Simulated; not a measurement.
# TiTe2 monolayer (2H): vibrational entropy S against temperature, fitted and tested on a withheld row

System: TiTe2 monolayer (2H), 1 Ti and 2 Te in the cell. Cell as run: a = 3.608, b = 3.608, c = 31.000 Å, angles 90.0, 90.0, 120.0°, 3 atoms. From the study “TiTe2 monolayer (2H): phonons and vibrational spectra”.

Method: DFT LDA, scalar-relativistic, plane waves, PAW. Settings shared by all rows: cutoff 420 eV, 15×15×1 k-mesh, 3×3×1 q-mesh, Methfessel-Paxton occupations, smearing width 0.15 eV. Values taken over the cell's volume include its vacuum. The program's warnings: symmetry narrowed by fft grid and vibrations at or below zero. In a sheet or slab the interpolated bending branch near Γ is rough, since the rotational sum rule isn't imposed. Spin-orbit coupling is left out, which can matter for the heavy elements here. The starting cell was built on a prototype and not taken from a measurement. These are harmonic frequencies at zero temperature: anharmonic shifts, linewidths and thermal expansion are left out.

Harmonic thermodynamic functions per atom, from the density of states. Interpolated from a 3×3×1 q mesh.

Results; the value marked ? is withheld:

```
temperature (K)  vibrational entropy S (J/mol-atom/K)
              0                                  0.00
            100                                 17.52
            200                                 32.00
            300                                 41.49
            400                                 48.43
            500                                 53.88
            600                                 58.36
            700                                     ?
            800                                 65.47
            900                                 68.38
           1000                                 71.00
```

**Question.** What vibrational entropy S should the row at temperature = 700 K hold? Fit a suitable law to the other rows.

**Law.** At high temperature the harmonic entropy is S = 3R [ln(T/θ₀) + 1] + b/T², with kθ₀ the geometric mean of ħω, so S − 3R ln T is a straight line in 1/T² (3R = 24.943 J/(mol K), T in K). Only rows from 300 K up are used. In symbols, S − 3R ln T = c0 + c1 (10⁴/T²), with vibrational entropy S in J/mol-atom/K.

**Fit.** Least squares on 7 rows: the means are 0.0399084 for 10⁴/T² and -101.143 for S − 3R ln T; the sums about the means are Sxx = 0.00797109 and Sxy = 0.041245. So c1 = Sxy/Sxx = 5.1743 and c0 = -101.143 − c1 × 0.0399084 = -101.349.

```
temperature (K)    10⁴/T²  S − 3R ln T  computed     fit  computed − fit
            300   0.11111    -100.7817     41.49  41.498          -0.008
            400    0.0625    -101.0175     48.43  48.422           0.008
            500      0.04    -101.1335     53.88  53.871           0.009
            600  0.027778    -101.2012     58.36  58.356           0.004
            800  0.015625    -101.2669     65.47  65.469           0.001
            900  0.012346    -101.2949     68.38  68.390          -0.010
           1000      0.01    -101.3029     71.00  71.006          -0.006
```

The intercept is 3R (1 − ln θ₀), so θ₀ = exp(1 − c0/3R) = 158 K, or 110 cm⁻¹.

**Prediction.** At temperature = 700 K, 10⁴/T² = 0.020408, the fit gives S − 3R ln T = -101.2434, so the law predicts 62.163 J/mol-atom/K. The computed value is 62.17 J/mol-atom/K, within one unit of its last digit of the prediction. The row lies between fitted rows, so this is an interpolation.

The run (DFPT phonons, LDA, TiTe2, 3 atoms, k-mesh 15×15×1, cutoff 420 eV, q-mesh 3×3×1) took 6 min on 8 threads of Arm Neoverse V1, shared host.

[Logs are printed without paths, hosts, clocks, repeated set-up lines and the standing remarks that a program may print on its own settings, such as how far it seeks lower states.]

[Hosts, paths, dates, database ids (printed as entryN), source tags and the programs' standing remarks are cut or masked in the printed files.]
